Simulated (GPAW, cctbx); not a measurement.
# Bonding in ZnNi3C as X-rays see it

Aim: compute the bonding part of the density of ZnNi3C, find which reflections carry it, and see how it biases an ordinary refinement.

The structure was built from the perovskite structure type, with a starting volume within about 10 % of a database entry's, and then relaxed; it need not be the stable form. All numbers below are calculated.

## Step 1: Find the equilibrium geometry

The density hangs on the geometry, so cell and atoms are relaxed first, with the symmetry held. The cutoff is set higher than for the density because stress converges slowly with plane waves.

Settings: GPAW 26.7.0, PBE, 670 eV, 5×5×5 k-points, Fermi–Dirac width 0.1 eV, spin-polarised, BFGS to 0.03 eV/Å.

```text
cell
1.0
     3.650201765    0.000000000    0.000000000
     0.000000000    3.650201765    0.000000000
     0.000000000    0.000000000    3.650201765
Zn C Ni
1 1 3
Direct
0.000000000 0.000000000 0.000000000
0.500000000 0.500000000 0.500000000
0.000000000 0.500000000 0.500000000
0.500000000 0.000000000 0.500000000
0.500000000 0.500000000 0.000000000
```

```console
$ OMP_NUM_THREADS=1 mpirun -n 4 gpaw python run.py > gpaw.log
```

```text
BFGS:    0      -32.002424        1.666520
BFGS:    1      -32.112979        1.423698
BFGS:    2      -32.435260        0.153473
BFGS:    3      -32.439810        0.018741
cell  3.7842 3.7842 3.7842  90.00 90.00 90.00
volume 54.190 A^3, largest force 0.000 eV/A, largest stress 0.28 GPa
```

After 3 steps the volume has changed by +11.4 % and the energy by -0.437 eV; the largest stress left is 0.28 GPa. It took 99 s on 4 cores of Arm Neoverse N1 (shared host), peak memory 0.91 GiB.

Relaxed structure: Pm-3m (no. 221), a = 3.7842 Å, b = 3.7842 Å, c = 3.7842 Å, α = 90.00°, β = 90.00°, γ = 90.00°.

```csv
atom,mult.,x,y,z
Zn1,1,0,0,0
Ni1,3,0,1/2,1/2
C1,1,1/2,1/2,1/2
```

## Step 2: The all-electron density

X-rays see the whole electron density, so the PAW density is rebuilt with its core regions. Subtracting spherical free atoms from the same code cancels the cores and leaves the deformation density Δρ, the part due to bonding.

Settings: PBE, 550 eV, 6×6×6 k-points, Fermi–Dirac width 0.1 eV, spin-polarised; primitive cell of 5 atoms.

```console
$ OMP_NUM_THREADS=1 mpirun -n 4 gpaw python run.py > gpaw.log
```

```text
|iter:   1|       0s |  -33.855348 | +0.56 |       |  +4.5034|
|iter:   2|       4s |  -33.059111 | -1.28 | -0.98 |  +4.3608|
|iter:   3|       7s |  -32.508899 | -1.14 | -1.05 |  +3.1731|
...
|iter:  11|      30s |  -32.397421c| -5.87 | -3.78 |  +0.0052|
|iter:  12|      33s |  -32.397421c| -6.75 | -4.33c|  +0.0004|
|iter:  13|      35s |  -32.397420c| -7.50c| -5.05c|  -0.0001|
```

```text
grid (42, 42, 42)  electrons 120.000  moved by bonding 0.749 e
deformation density beyond 0.5 A of the nuclei: max 0.167, min -0.229 e/A^3
atom        x       y       z   Voronoi charge  moment
Zn1    0.0000  0.0000  0.0000      0.354      -0.00
Ni2    0.0000  0.5000  0.5000     -0.020      -0.00
Ni3    0.5000  0.0000  0.5000     -0.020      -0.00
Ni4    0.5000  0.5000  0.0000     -0.020      -0.00
C 5    0.5000  0.5000  0.5000     -0.293       0.00
mean inner potential of superposed free atoms 24.093 V
total magnetic moment -0.000 muB
```

Deformation density in a plane through the shortest contact of the Ni atom at the origin, in 0.01 e/Å³ (clipped at ±99); x from -1.6 to 3.5 Å, y from 2.4 down to -2.4 Å:

```text
  0  -1  -5  -7   .   .  -6  -7  -2   0   0   0  -1  -4  -7   .
  0   0  -2  -6  -7  -7  -7  -3  -1   0   0   0   0  -1  -5  -7
  0   0   0  -1  -2  -2  -2  -1   0   0   0   0   0   0  -1  -2
  1   0   0   0   0   0   0   0   0   1   2   1   0   0   0   0
  5   3   1  -2  -1   0  -2   0   2   4   5   5   3   1  -2  -1
  3   6   3  -2  15   .   2  -1   6   4   .   3   6   4  -3  12
  .   9   5 -17   .   .   .  -1  10   .   .   .   8   7 -10   .
  3   6   3  -2  15   .   2  -1   6   4   .   3   6   4  -3  12
  5   3   1  -2  -1   0  -2   0   2   4   5   5   3   1  -2  -1
  1   0   0   0   0   0   0   0   0   1   2   1   0   0   0   0
  0   0   0  -1  -2  -2  -2  -1   0   0   0   0   0   0  -1  -2
  0   0  -2  -6  -7  -7  -7  -3  -1   0   0   0   0  -1  -5  -7
  0  -1  -5  -7   .   .  -6  -7  -2   0   0   0  -1  -4  -7   .
```

Atoms in or within 0.15 Å of the plane: Ni (0.0, 0.0), C (1.9, 0.0) Å. Dots mark points within about 0.45 Å of a nucleus; large values next to them are atomic features.

C gains most (-0.29 e) and Zn loses most (+0.35 e), as electronegativity suggests. Such charges fall far short of formal ones, since overlapping free atoms already put density on their neighbours. Along the shortest contact from the Ni atom at the map's origin, Ni–C at 1.89 Å, Δρ is +0.06 e/Å³ at the midpoint and highest, +0.11, 1.17 Å from Ni (points within 0.5 Å of a nucleus left out): little sits at the middle, as in a polar contact, whose build-up shifts to the more electronegative atom. At the midpoints of other shortest contacts it is 0.00 (Zn–Ni, 2.68 Å), +0.01 (Ni–Ni, 2.68 Å) and 0.00 (Zn–C, 3.28 Å) e/Å³. Point values carry grid noise of about 0.01 e/Å³. The moments given at the start die out. The run needed 13 iterations, 52 s.

## Step 3: From the density to structure factors

The Fourier components of Δρ, added to those of the free atoms, give the static X-ray structure factors; the Mott–Bethe relation turns them into the Fourier components V of the potential that fast electrons feel.

```text
static structure factors of the conventional cell: F in electrons, V (Mott-Bethe) in volts
   h  k  l      d  |F| table  |F| free   |F| DFT   change   |V| free  |V| DFT  change %
   0  1  0  3.7842     2.452     2.439     2.909    0.470     1.891    1.321    -30.1
   0  1  1  2.6758     5.880     5.887     5.836   -0.051     1.280    1.311      2.4
   1  1  1  2.1848    83.454    83.003    82.943   -0.060    10.093   10.117      0.2
   0  2  0  1.8921    84.512    84.012    84.142    0.131    10.898   10.858     -0.4
   0  2  1  1.6923     0.496     0.528     0.631    0.103     0.841    0.816     -3.0
   1  2  1  1.5449     4.324     4.303     4.350    0.047     0.746    0.737     -1.3
   0  2  2  1.3379    69.344    69.074    69.148    0.074     7.710    7.699     -0.1
   1  2  2  1.2614     0.109     0.146     0.163    0.018     0.519    0.516     -0.5
   0  3  0  1.2614     0.109     0.146     0.063   -0.083     0.519    0.547      5.4
   0  3  1  1.1967     3.687     3.670     3.568   -0.102     0.524    0.537      2.4
   1  3  1  1.1410    57.957    57.824    57.905    0.082     5.525    5.516     -0.2
   2  2  2  1.0924    59.463    59.377    59.409    0.031     6.119    6.116     -0.1
   0  3  2  1.0495     0.071     0.095     0.057   -0.038     0.364    0.378      3.9
   1  3  2  1.0114     3.305     3.293     3.286   -0.007     0.407    0.408      0.2
```

The largest X-ray change is +0.47 e on 010, 19.3 % of |F|. For electrons V goes as (Z − F)/g², so a change of F counts against Z − F, which is small at low angle and wherever the atoms' terms cancel: |V| of 010 moves by -30.1 % (1.89 to 1.32 V) against +19.3 % in |F|. The last three rows change by 0.04 e or less, against 0.47 e at the top: the effect is concentrated at low angle. The tabulated Hartree–Fock atoms differ from the free DFT atoms by up to 0.50 e, so the choice of reference atom matters too.

## Step 4: Convergence

Cutoff and k-mesh: one is changed at a time, to find what the result needs.

| run | ΔF 010 (e) | ΔF 020 (e) | ΔF 021 (e) | q(C) (e) | moved (e) | time |
| --- | --- | --- | --- | --- | --- | --- |
| 550 eV 6×6×6 | +0.470 | +0.131 | +0.103 | -0.293 | 0.749 | 52 s |
| 250 eV 6×6×6 | +0.442 | +0.080 | +0.068 | -0.263 | 0.750 | 20 s |
| 350 eV 6×6×6 | +0.465 | +0.119 | +0.098 | -0.285 | 0.739 | 35 s |
| 750 eV 6×6×6 | +0.470 | +0.131 | +0.103 | -0.291 | 0.751 | 64 s |
| 550 eV 2×2×2 | +0.396 | +0.119 | +0.111 | -0.275 | 0.740 | 26 s |
| 550 eV 3×3×3 | +0.483 | +0.128 | +0.100 | -0.302 | 0.738 | 26 s |

Within 0.01 e of the base on all three: 750 eV 6×6×6. The largest error, 0.074 e, comes with 550 eV 2×2×2. Times are from shared hosts.

## Step 5: Refining ordinary atoms against data with bonding

Routine crystallography fits spherical atoms. To see the bias, intensities are simulated from tabulated atoms plus the DFT change ΔF, so that bonding alone can misfit (3574 reflections of the full sphere, merged to the counts below, to 0.4 Å, 0.5 % proportional noise plus counting noise, assumed isotropic U as listed, Δρ smeared by the mean U) and refined with cctbx over different ranges.

| range | data | R1 | GooF | U Zn1 (true 0.0042) | U Ni1 (true 0.0043) | U C1 (true 0.0066) | largest shift (Å) | Δρ max, min (e/Å³) |
| --- | --- | --- | --- | --- | --- | --- | --- | --- |
| all data | 124 | 0.0039 | 1.40 | 0.0042 | 0.0043 | 0.0066 | 0.0000 | 0.29, -0.46 |
| low resolution, d > 0.84 | 21 | 0.0038 | 2.33 | 0.0044 | 0.0043 | 0.0051 | 0.0000 | 0.13, -0.15 |
| high order, d < 0.75 | 98 | 0.0039 | 1.12 | 0.0042 | 0.0043 | 0.0066 | 0.0000 | 0.30, -0.44 |
| occupancies free, d > 0.7 | 32 | 0.0021 | 1.55 | 0.0040 | 0.0045 | 0.0087 | 0.0000 | 0.14, -0.19 |

With all data GooF is 1.40, so the misfit of spherical atoms stands above the noise; the top residual peak lies 0.00 Å from Ni and 1.89 Å from C, on the atom. No U is off by more than 3 s.u. at low resolution. Symmetry fixes every coordinate, so the shifts are zero by construction. With Zn1 held at 1 and the scale free, the other occupancies refine to Ni1 1.008(0.002) and C1 1.059(0.013), on sites that are all full: they absorb part of the misfit, and only ratios to the fixed site mean anything.

## Step 6: Answer

Bonding moves 0.75 e in the primitive cell of ZnNi3C and changes the structure factors of the conventional cell in the table above by at most 0.47 e (010, 19.3 %). The shortest bond, Ni–C, has Δρ = +0.06 e/Å³ at its midpoint, low for a shared bond; with the charge transfer this is a polar contact. Within 0.01 e of the base on all three: 750 eV 6×6×6. The largest error, 0.074 e, comes with 550 eV 2×2×2. With all data GooF is 1.40, so the misfit of spherical atoms stands above the noise. Limits: static density, frozen cores, no spin–orbit coupling.

[Outputs are excerpts: Python notices, other lines and further rows are left out; steps that failed or that the build refused (PBEsol, TPSS) are not shown.]

[Logs are printed without paths, hosts, clocks, repeated set-up lines and the standing remarks that a program may print on its own settings, such as how far it seeks lower states.]
